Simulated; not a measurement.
# What BiCl3 (model cell, started as ReO3 type) distorts into

Aim: this structure of BiCl3 (model cell, started as ReO3 type) is to be tested for unstable modes, and one is followed downhill.

Program: an electronic-structure code. Level of theory: DFT PBE, scalar-relativistic, plane waves, PAW. Results are calculated unless marked as measured.

The structure was built from a prototype and need not be the compound's stable phase.

## (1) The structure

It takes space group Pm-3m (No. 221, cubic). Conventional cell: a = 5.445 Å, b = 5.445 Å, c = 5.445 Å, α = 90.00°, β = 90.00°, γ = 90.00°. Nearest to Bi lie 6 Cl at 2.72 Å. Nearest to Cl lie 2 Bi at 2.72 Å. Farther neighbours and most contacts between anions are not listed.

## (2) The dispersion

The cell comes from relaxations at this level that are not shown. Stability and thermal properties need the whole zone. Linear response on a 2×2×2 q mesh gives force constants as far as a supercell of that size would, and the tensors from the zone-centre run are typed in so that the long-range dipole term is interpolated apart.

Contents of input.yaml:

```yaml
crystal:
  lattice:
    - [5.4453001121, 0.0, 0.0]
    - [0.0, 5.4453001121, 0.0]
    - [0.0, 0.0, 5.4453001121]
  atoms:
    - { symbol: Bi, position: [0.0, 0.0, 0.0] }
    - { symbol: Cl, position: [0.5, 0.0, 0.0] }
    - { symbol: Cl, position: [0.0, 0.5, 0.0] }
    - { symbol: Cl, position: [0.0, 0.0, 0.5] }
kpoints:
  mp_grid: { grid: [4, 4, 4] }
hamiltonian:
  xc: pbe
scf:
  occupations: { method: fixed }
output:
  eigenvalues: true
phonons:
  method: dfpt
  qmesh: [2, 2, 2]
  temperatures: { t_max: 1000, t_step: 50 }
  qpath:
    path:
      - [[0.0, 0.0, 0.0], [0.0, 0.5, 0.0], [0.5, 0.5, 0.0], [0.0, 0.0, 0.0], [0.5, 0.5, 0.5], [0.0, 0.5, 0.0]]
      - [[0.5, 0.5, 0.5], [0.5, 0.5, 0.0]]
    npoints: 10
  non_analytic_term:
    high_frequency_dielectric_tensor: [[5.2808, 0.0, 0.0], [0.0, 5.2808, 0.0], [0.0, 0.0, 5.2808]]
    born_effective_charges:
      - { species: Bi, tensor: [[6.6036, 0.0, 0.0], [0.0, 6.6036, 0.0], [0.0, 0.0, 6.6036]] }
      - { species: Cl, tensor: [[-5.8668, 0.0, 0.0], [0.0, -0.3684, 0.0], [0.0, 0.0, -0.3684]] }
      - { species: Cl, tensor: [[-0.3684, 0.0, 0.0], [0.0, -5.8668, 0.0], [0.0, 0.0, -0.3684]] }
      - { species: Cl, tensor: [[-0.3684, 0.0, 0.0], [0.0, -0.3684, 0.0], [0.0, 0.0, -5.8668]] }
    source: "zone-centre run at this cell"
```

On the command line:

```sh
dft run input.yaml --threads 4 --pin off --max-ram 7168MiB --backend cpu --events-out ev --progress --plain --runs-dir out
```

Numbers of over 12 decimals in the logs are rounded to 6 here.

Log:

```text
Engine: dft, aarch64-unknown-linux-gnu
Pseudopotentials: kind: paw
Pseudopotential: Bi, paw, valence charge 15, recommended cutoff 420 eV (normal), Bi.paw
Pseudopotential: Cl, paw, valence charge 7, recommended cutoff 420 eV (normal), Cl.paw
Functional definition: PBE
  parameter kappa = 0.804
  parameter beta = 0.066725
  exchange = pbe_x(kappa = kappa, mu = beta*pi^2/3)
  correlation = pbe_c(beta = beta)
Crystal: 4 atoms, lattice volume = 161.460 Å³
Basis set: ecut = 420 eV, 3119 PW (Γ), exchange–correlation on 80×80×80 points (8 copies of the dense FFT grid, shifted against one another)
Bands: 22, of which v1, the nominal top of the filled ones, is band 18 counted from 1 (17 counted from 0)
Symmetry: 48 space group operations
k-points: 10 of 64
Non-local potential: Bi, projectors of the file, l = 0: 2, l = 1: 2, l = 2: 2, l = 3: 2
Non-local potential: Cl, projectors of the file, l = 0: 2, l = 1: 2, l = 2: 2
PAW form: soft (Blöchl's): semilocal exchange-correlation on the pseudo side does not see the compensation charge
PAW one-centre angular grid: Bi, 590 points (default); XC on 64 Gauss nodes
PAW one-centre angular grid: Cl, 110 points (default); XC on 64 Gauss nodes
Initial density: superposition of atomic densities (neutral atoms: chi_scale 0, normalization atom), corrected by the library's trained network
Initial wavefunctions: pseudopotential atomic-orbital guess
Functional: x = pbe(κ = 0.804, μ = 0.219515), c = pbe(β = 0.066725)
SCF iter   1: F=—  HF=-15638.665288 eV  |F-HF|=—  |Δ(HF+E_count)|=         —  Δρ=1.53e-3  dr2=1.14e-2  ethr=1.77e-3  ⟨swp⟩=5.2  Hψ=973  notcnv=0  defer=15
preconditioner: auto → Resta (q_TF=auto, 2.125 Å⁻¹)  ε∞=3.2  [insulator: Δε(μ)=1.310 eV  Ē_g=10.083 eV  n_scr=26 (ndim 8)  ℏωp=14.9 eV  f_vac=0.301  ε∞_Penn≈3.2  vacuum switching on, ρ_ref=7.4e-3 e/Å³]
SCF iter   2: F=—  HF=-15638.665173 eV  |F-HF|=—  |Δ(HF+E_count)|=   1.15e-4  Δρ=7.32e-4  dr2=2.67e-3  ethr=3.15e-5  ⟨swp⟩=3.0  Hψ=458  notcnv=0  defer=15
SCF iter   3: F=—  HF=-15638.666407 eV  |F-HF|=—  |Δ(HF+E_count)|=   1.23e-3  Δρ=2.43e-4  dr2=2.75e-4  ethr=7.42e-6  ⟨swp⟩=2.8  Hψ=368  notcnv=0  defer=15
SCF iter   4: F=—  HF=-15638.666322 eV  |F-HF|=—  |Δ(HF+E_count)|=   8.45e-5  Δρ=7.19e-5  dr2=1.07e-5  ethr=7.64e-7  ⟨swp⟩=2.9  Hψ=401  notcnv=0  defer=15
SCF iter   5: F=—  HF=-15638.666315 eV  |F-HF|=—  |Δ(HF+E_count)|=   7.13e-6  Δρ=1.30e-5  dr2=4.73e-7  ethr=2.97e-8  ⟨swp⟩=2.3  Hψ=300  notcnv=0  defer=14
SCF iter   6: F=—  HF=-15638.666309 eV  |F-HF|=—  |Δ(HF+E_count)|=   6.11e-6  Δρ=2.97e-6  dr2=1.11e-8  ethr=1.31e-9  ⟨swp⟩=2.0  Hψ=395  notcnv=0  defer=12
SCF iter   7: F=—  HF=-15638.666309 eV  |F-HF|=—  |Δ(HF+E_count)|=   8.59e-9  Δρ=6.58e-7  dr2=7.05e-10  ethr=3.07e-11  ⟨swp⟩=2.0  Hψ=400  notcnv=0  defer=12
SCF iter   8: F=—  HF=-15638.666309 eV  |F-HF|=—  |Δ(HF+E_count)|=  1.53e-10  Δρ=1.09e-7  dr2=2.54e-11  ethr=1.96e-12  ⟨swp⟩=2.0  Hψ=400  notcnv=0  defer=12
SCF iter   9: F=-15638.666309 eV  HF=-15638.666309 eV  |F-HF|=7.28e-12  |Δ(HF+E_count)|=  1.09e-11  Δρ=9.01e-9  dr2=1.03e-13  ethr=1.00e-12  ⟨swp⟩=10.8  Hψ=1488  notcnv=0
SCF 1 converged in 9 iterations: F = -15638.666309 eV  dr2 = 1.03e-13
  greatest PAW one-centre occupation: 0.991 electrons in one spin orbital (limit 2), on the Bi atom at site 0 (counted from 0), in its partial waves of l = 2
NSCF: frozen V_eff on 10 k-points
NSCF: frozen V_eff on 27 k-points
DFPT response loops at q = (0, 0, 0) (fractional): preconditioner auto → none (the input reference at scf.mixing.eps_inf says where Resta's filter doesn't serve); β = 0.50; Broyden in place of MSR1
NSCF: frozen V_eff on 54 k-points
DFPT response loops at q = (0, 0, -0.5) (fractional): mixed as the last ones told, above
NSCF: frozen V_eff on 54 k-points
DFPT response loops at q = (0, -0.5, -0.5) (fractional): mixed as the last ones told, above
NSCF: frozen V_eff on 54 k-points
DFPT response loops at q = (-0.5, -0.5, -0.5) (fractional): mixed as the last ones told, above
SCF converged after 9 iterations
Free energy (F): -15638.666309 eV
Harris-Foulkes:  -15638.666309 eV  (|F-HF|=7.28e-12)
Internal energy: -15638.666309 eV  (E = F + TS)
E sigma→0 (E₀):  -15638.666309 eV
Fermi energy:    0.563927 eV
--- Per-component energies (eV) ---
  E_band       = -353.951448
  E_kinetic    = 780.755504
  E_local      = -3510.196349  (includes V_loc(G=0)·N_el)
  E_nonlocal   = 649.272444
  E_hartree    = 1255.864343
  E_xc         = -471.941842
  E_vxc        = -508.838624  (∫ρ·V_xc dr)
  E_paw        = -12640.508575  (= ΣΔE_a)
  E_vpaw       = -276.672971  (= ΣTr[D̂ρ^β])
  E_aug_tail   = -0.000144  (compensation charges beyond the density's cutoff)
  E_ewald      = -1701.911690
  E_smearing   = -0.000000  (= −TS)
  E_closure    = -0.000000  (closes the sum)
  Σ components = -15638.666309   (vs F -15638.666309, Δ=0.00e0)
--- Band table (eV; the first three rows and the last of 10) ---
  k-point 0: bands = [... 14 lower, -0.9445, -0.8968, -0.8968, -0.8968, 6.1039, 6.5240, 6.5240, 6.5240]
  k-point 1: bands = [... 14 lower, -0.9902, -0.9323, -0.9156, -0.9156, 4.7441, 6.1988, 6.1988, 6.5984]
  k-point 2: bands = [... 14 lower, -0.9672, -0.9448, -0.9160, -0.9160, 2.8725, 5.9900, 5.9900, 7.6647]
  k-point 9: bands = [... 14 lower, -0.4286, -0.4286, -0.4286, 0.5639, 1.8304, 1.8304, 1.8304, 7.4442]
--- Phonons (Γ-DFPT): 3 representative perturbations + reference (Σ response iterations 9) ---
  ASR residual: 3.503e-5 → 0.000e0 eV/Å²; symmetrization residual: 1.068e-5 eV/Å²
  ASR residual per site (eV/Å²): 2.51e-5 3.50e-5 3.50e-5 3.50e-5
  Γ frequencies (cm⁻¹): -96.94 -96.94 -96.94 0.00 0.00 0.00 2.59 2.59 2.59 39.40 39.40 39.40
--- Phonons (arbitrary-q DFPT): 4 irreducible q on the 2×2×2 mesh ---
  q = [0.0000, 0.0000, 0.0000] (star 1, of the zone-centre solve; hermiticity 1.35e-5, symmetrization 9.37e-12): -96.94 -96.94 -96.94 -0.00 0.00 0.00 2.59 2.59 2.59 39.40 39.40 39.40
  q = [0.0000, 0.0000, -0.5000] (star 3, 7 solved perturbations in 171 linear systems a pass and spin channel, the states on 27 of 64 k-point pairs; hermiticity 3.10e-6, symmetrization 8.28e-13): -93.86 -93.86 16.60 16.60 28.97 38.01 38.01 40.97 40.97 44.02 118.19 272.45
  q = [0.0000, -0.5000, -0.5000] (star 3, 7 solved perturbations in 171 linear systems a pass and spin channel, the states on 27 of 64 k-point pairs; hermiticity 2.58e-6, symmetrization 8.72e-14): -90.60 -42.84 36.47 36.47 40.26 40.26 40.36 75.37 117.14 117.14 213.81 285.33
  q = [-0.5000, -0.5000, -0.5000] (star 1, 3 solved perturbations in 63 linear systems a pass and spin channel, the states on 27 of 64 k-point pairs; hermiticity 2.78e-13, symmetrization 5.78e-13): -42.98 -42.98 -42.98 74.06 74.06 74.06 118.28 118.28 118.28 212.41 212.41 295.56
  sum rule: each row above includes the acoustic sum rule's correction from the zone centre's row sums; it moved no ω² by more than (0.52 cm⁻¹)²
  mesh force constants: q→R imaginary residual 5.36e-47; ASR residual 3.503e-5 → 0.000e0 eV/Å²; symmetrization residual 4.441e-15 eV/Å²
  interpolated dispersion: 63 rows × 12 modes
  density of states and harmonic sums: on the 12×12×12 q-mesh, interpolated from the force constants of a 2×2×2 supercell (with the dipole–dipole term of supplied tensors)
  largest difference from the sums on the solved wave vectors: F 1.61e-1 eV, S 1.61e-4 and C_V 3.23e-5 eV/K
  zero-point energy: 0.053069 eV/cell   skipped modes (ω ≤ 0): 221, of them read as no rigid motion or as one in doubt: 218 (2.628e0 modes/cell left out, lowest -96.94 cm⁻¹)   left out of the sums: 2.19e-1 of the cell's modes: C_V's classical limit lies that fraction below 3 k_B per atom; for a crystal, a wire or a layer, F and S can be off by more, and a phonons.interpolated_qmesh denser along its periods is the remedy for the sampling
```

Wall time 40 s (4 threads of Arm Neoverse V2, shared host); peak memory 0.72 GiB.

A gap read on the k-mesh alone can miss the band edges.

This step gave:

| Quantity | Value |
| --- | --- |
| gap on the k-mesh | 1.266 eV |
| volume per atom | 40.37 Å³ |
| sum-rule residual before enforcement | 3.50e-5 eV/Å² |
| lowest frequency on the path | -96.94 cm⁻¹ |
| point group | m-3m |
| highest frequency on the path or at a solved wavevector | 295.6 cm⁻¹ |
| highest optical mode at the zone centre (no LO-TO term) | 39.4 cm⁻¹ |
| lowest optical zone-centre mode | -96.94 cm⁻¹ |
| lowest mode on the q mesh (acoustic modes at Γ apart) | -96.94 cm⁻¹ |

Frequencies (cm⁻¹) solved at each irreducible wavevector; negative means imaginary. Frequencies by wavevector, by row:

| q in reciprocal lattice units | star | mode 1 | mode 2 | mode 3 | mode 4 | mode 10 | mode 11 | mode 12 |
| --- | --- | --- | --- | --- | --- | --- | --- | --- |
| 0 0 0 | 1 | -96.9 | -96.9 | -96.9 | 0 | 39.4 | 39.4 | 39.4 |
| 0 0 -0.5 | 3 | -93.9 | -93.9 | 16.6 | 16.6 | 44 | 118.2 | 272.4 |
| 0 -0.5 -0.5 | 3 | -90.6 | -42.8 | 36.5 | 36.5 | 117.1 | 213.8 | 285.3 |
| -0.5 -0.5 -0.5 | 1 | -43 | -43 | -43 | 74.1 | 212.4 | 212.4 | 295.6 |

Interpolated from a 2×2×2 q mesh, with the LO-TO term (at Γ the limit along the path; where Γ stands inside the path, tables give the limit on arrival). Phonon branches along the path, in cm⁻¹:

| point | branch 1 | branch 2 | branch 3 | branch 4 | branch 9 | branch 10 | branch 11 | branch 12 |
| --- | --- | --- | --- | --- | --- | --- | --- | --- |
| Γ | -97 | -97 | 0 | 0 | 33 | 39 | 39 | 244 |
| halfway | -95 | -95 | 12 | 12 | 41 | 41 | 87 | 258 |
| X | -94 | -94 | 17 | 17 | 41 | 44 | 118 | 272 |
| halfway | -92 | -31 | 28 | 29 | 71 | 116 | 156 | 273 |
| M | -91 | -43 | 36 | 36 | 117 | 117 | 214 | 285 |
| halfway | -94 | -26 | 25 | 26 | 56 | 88 | 138 | 252 |
| Γ | -97 | -97 | 0 | 0 | 33 | 39 | 39 | 244 |
| halfway | -27 | -24 | -24 | 54 | 88 | 141 | 141 | 250 |
| R | -43 | -43 | -43 | 74 | 118 | 212 | 212 | 296 |
| halfway | -33 | -28 | -24 | 56 | 117 | 144 | 166 | 274 |
| X | -94 | -94 | 17 | 17 | 41 | 44 | 118 | 272 |
| jump to R | -43 | -43 | -43 | 74 | 118 | 212 | 212 | 296 |
| halfway | -43 | -31 | -31 | 65 | 118 | 153 | 213 | 286 |
| M | -91 | -43 | 36 | 36 | 117 | 117 | 214 | 285 |

Symmetry leaves 4 wavevectors to solve. The lowest mode among them, the acoustic zeros apart, lies at Γ and is imaginary, 96.9i cm⁻¹, so the energy falls along it.

## (3) The mode frozen in, largest atomic shift 0 Å

The mode followed lies at q = (0, 0, -0.5) with frequency 93.9i cm⁻¹ and is 2-fold degenerate, one of the unstable modes though not the softest. At small amplitude the distorted cell has space group no. 63 by a symmetry search on the positions. The undistorted cell that holds it gives the zero of energy on the same k mesh.

System of this step: BiCl3 (model cell, started as ReO3 type). The structure is cubic, space group Pm-3m (No. 221). Conventional cell: a = 5.445 Å, b = 5.445 Å, c = 5.445 Å, α = 90.00°, β = 90.00°, γ = 90.00°. Nearest to Bi lie 6 Cl at 2.72 Å. Nearest to Cl lie 2 Bi at 2.72 Å. Cl has 2 Bi at 2.72 Å nearest. Farther neighbours and most contacts between anions are not listed.

Contents of input.yaml:

```yaml
crystal:
  lattice:
    - [5.4453001121, 0.0, 0.0]
    - [0.0, 5.4453001121, 0.0]
    - [0.0, 0.0, 10.8906002242]
  atoms:
    - { symbol: Bi, position: [0.0, 0.0, 0.0] }
    - { symbol: Bi, position: [0.0, 0.0, 0.5] }
    - { symbol: Cl, position: [0.5, 0.0, 0.0] }
    - { symbol: Cl, position: [0.5, 0.0, 0.5] }
    - { symbol: Cl, position: [0.0, 0.5, 0.0] }
    - { symbol: Cl, position: [0.0, 0.5, 0.5] }
    - { symbol: Cl, position: [0.0, 0.0, 0.25] }
    - { symbol: Cl, position: [0.0, 0.0, 0.75] }
kpoints:
  mp_grid: { grid: [6, 6, 4] }
hamiltonian:
  xc: pbe
scf:
  occupations: { method: gaussian, width: 0.02 }
output:
  forces: true
  stress: true
  eigenvalues: true
```

Log:

```text
[...]
Crystal: 8 atoms, lattice volume = 322.920 Å³
Basis set: ecut = 420 eV, 6297 PW (Γ), exchange–correlation on 80×80×150 points (8 copies of the dense FFT grid, shifted against one another)
Bands: 44, of which v1, the nominal top of the filled ones, is band 36 counted from 1 (35 counted from 0)
Symmetry: 32 space group operations
[...]
k-points: 30 of 144
[...]
k-point 0: bands = [... 32 lower, -0.9236, -0.9057, -0.9057, -0.9040, 2.8795, 5.9924, 5.9924, 6.1016, ... 3 higher]
  k-point 1: bands = [... 32 lower, -0.9239, -0.9156, -0.9156, -0.9145, 3.4860, 5.9387, 6.0468, 6.0468, ... 3 higher]
  k-point 2: bands = [... 32 lower, -0.9232, -0.9232, -0.9232, -0.9232, 4.7478, 4.7478, 6.2017, 6.2017, ... 3 higher]
  k-point 29: bands = [... 32 lower, -0.4380, -0.4380, -0.0721, -0.0721, 2.1285, 2.1285, 2.1285, 2.1285, ... 3 higher]
[key lines of the parts left out:]
SCF converged after 6 iterations
Free energy (F): -31277.430040 eV
Fermi energy:    1.198440 eV
P = ⅓ Tr σ = -0.1457 GPa (-1.457 kbar)
```

Wall time 4.3 s (4 threads); peak memory 0.84 GiB; 17 s of CPU time.

This step gave:

```yaml
pressure: -0.1457 GPa
gap_on_the_k_mesh: 1.280 eV
energy_from_the_undistorted_cell: 0 meV/atom
```

At this level the gap is 1.28 eV on the k-mesh of the self-consistent run, which can miss the band edges.

## (4) The mode frozen in, largest atomic shift 0.08 Å

The atoms are moved along the unstable eigenvector, the largest shift by 0.08 Å, with the cell fixed.

input.yaml, the sections that differ from step 3:

```yaml
crystal:
  lattice:
    - [5.4453001121, 0.0, 0.0]
    - [0.0, 5.4453001121, 0.0]
    - [0.0, 0.0, 10.8906002242]
  atoms:
    - { symbol: Bi, position: [0.0035058694, 0.0035058694, 0.0] }
    - { symbol: Bi, position: [-0.0035058694, -0.0035058694, 0.5] }
    - { symbol: Cl, position: [0.4856834513, -0.0032982754, 0.0] }
    - { symbol: Cl, position: [0.5143165487, 0.0032982754, 0.5] }
    - { symbol: Cl, position: [-0.0032982754, 0.4856834513, 0.0] }
    - { symbol: Cl, position: [0.0032982754, 0.5143165487, 0.5] }
    - { symbol: Cl, position: [0.0, 0.0, 0.25] }
    - { symbol: Cl, position: [0.0, 0.0, 0.75] }
# kpoints, hamiltonian, scf, output: as in step 3
```

Log:

```text
[...]
Crystal: 8 atoms, lattice volume = 322.920 Å³
Basis set: ecut = 420 eV, 6297 PW (Γ), exchange–correlation on 80×80×150 points (8 copies of the dense FFT grid, shifted against one another)
Bands: 44, of which v1, the nominal top of the filled ones, is band 36 counted from 1 (35 counted from 0)
Symmetry: 8 space group operations
[...]
k-points: 39 of 144
[...]
k-point 0: bands = [... 32 lower, -0.9213, -0.9006, -0.9005, -0.8670, 2.9112, 6.0291, 6.0489, 6.0962, ... 3 higher]
  k-point 1: bands = [... 32 lower, -0.9457, -0.9210, -0.9130, -0.9093, 3.5164, 5.9551, 6.0885, 6.1036, ... 3 higher]
  k-point 2: bands = [... 32 lower, -0.9419, -0.9419, -0.9230, -0.9230, 4.7753, 4.7753, 6.2386, 6.2386, ... 3 higher]
  k-point 38: bands = [... 32 lower, -0.4647, -0.4647, -0.0902, -0.0902, 2.2228, 2.2228, 2.2268, 2.2268, ... 3 higher]
[key lines of the parts left out:]
SCF converged after 6 iterations
Free energy (F): -31277.438319 eV
Fermi energy:    1.220539 eV
P = ⅓ Tr σ = 0.1226 GPa (1.226 kbar)
```

Elapsed: 5.8 s, on 4 threads; peak memory 0.9 GiB.

This step gave:

```yaml
pressure: 0.1226 GPa
gap_on_the_k_mesh: 1.327 eV
energy_from_the_undistorted_cell: -1.035 meV/atom
```

The energy, extrapolated to zero smearing, is -1.03 meV/atom against the undistorted cell.

The run ends at a pressure of 0.12 GPa, with forces up to 0.072 eV/Å.

## (5) Energy along the mode, all amplitudes (two of the runs are shown above)

An imaginary frequency means negative curvature, so the energy should fall and then rise again as anharmonic terms take over.

Numbers from this step:

```yaml
depth_at_the_lowest_point_sampled: 1.035 meV/atom
largest_atomic_shift_at_that_point: 0.08 Å
```

The energy from the parent by largest atomic shift:

| largest atomic shift (Å) | energy from the parent (meV/atom) |
| --- | --- |
| 0.0000 | 0 |
| 0.0400 | -0.361 |
| 0.0800 | -1.03 |
| 0.1400 | 0.11 |
| 0.2200 | 16.5 |

Displacement at unit largest shift by atom:

| atom | x (Å) | y (Å) | z (Å) | size |
| --- | --- | --- | --- | --- |
| Bi1 | 0.239 | 0.239 | 0.000 | 0.338 |
| Bi2 | -0.239 | -0.239 | 0.000 | 0.338 |
| Cl3 | -0.974 | -0.225 | 0.000 | 1.000 |
| Cl4 | 0.974 | 0.225 | 0.000 | 1.000 |
| Cl5 | -0.225 | -0.974 | 0.000 | 1.000 |
| Cl6 | 0.225 | 0.974 | 0.000 | 1.000 |
| Cl7 | 0.000 | 0.000 | 0.000 | 0.000 |
| Cl8 | 0.000 | 0.000 | 0.000 | 0.000 |

The lowest of the steps tried is at 0.08 Å, 1.03 meV/atom below the parent; the bottom of the well need not coincide with a step.

(Part 1 of 3 ends here.)

[Logs are printed without paths, hosts, clocks, repeated set-up lines and the standing remarks that a program may print on its own settings, such as how far it seeks lower states.]

[Hosts, paths, dates, database ids (printed as entryN), source tags and the programs' standing remarks are cut or masked in the printed files.]
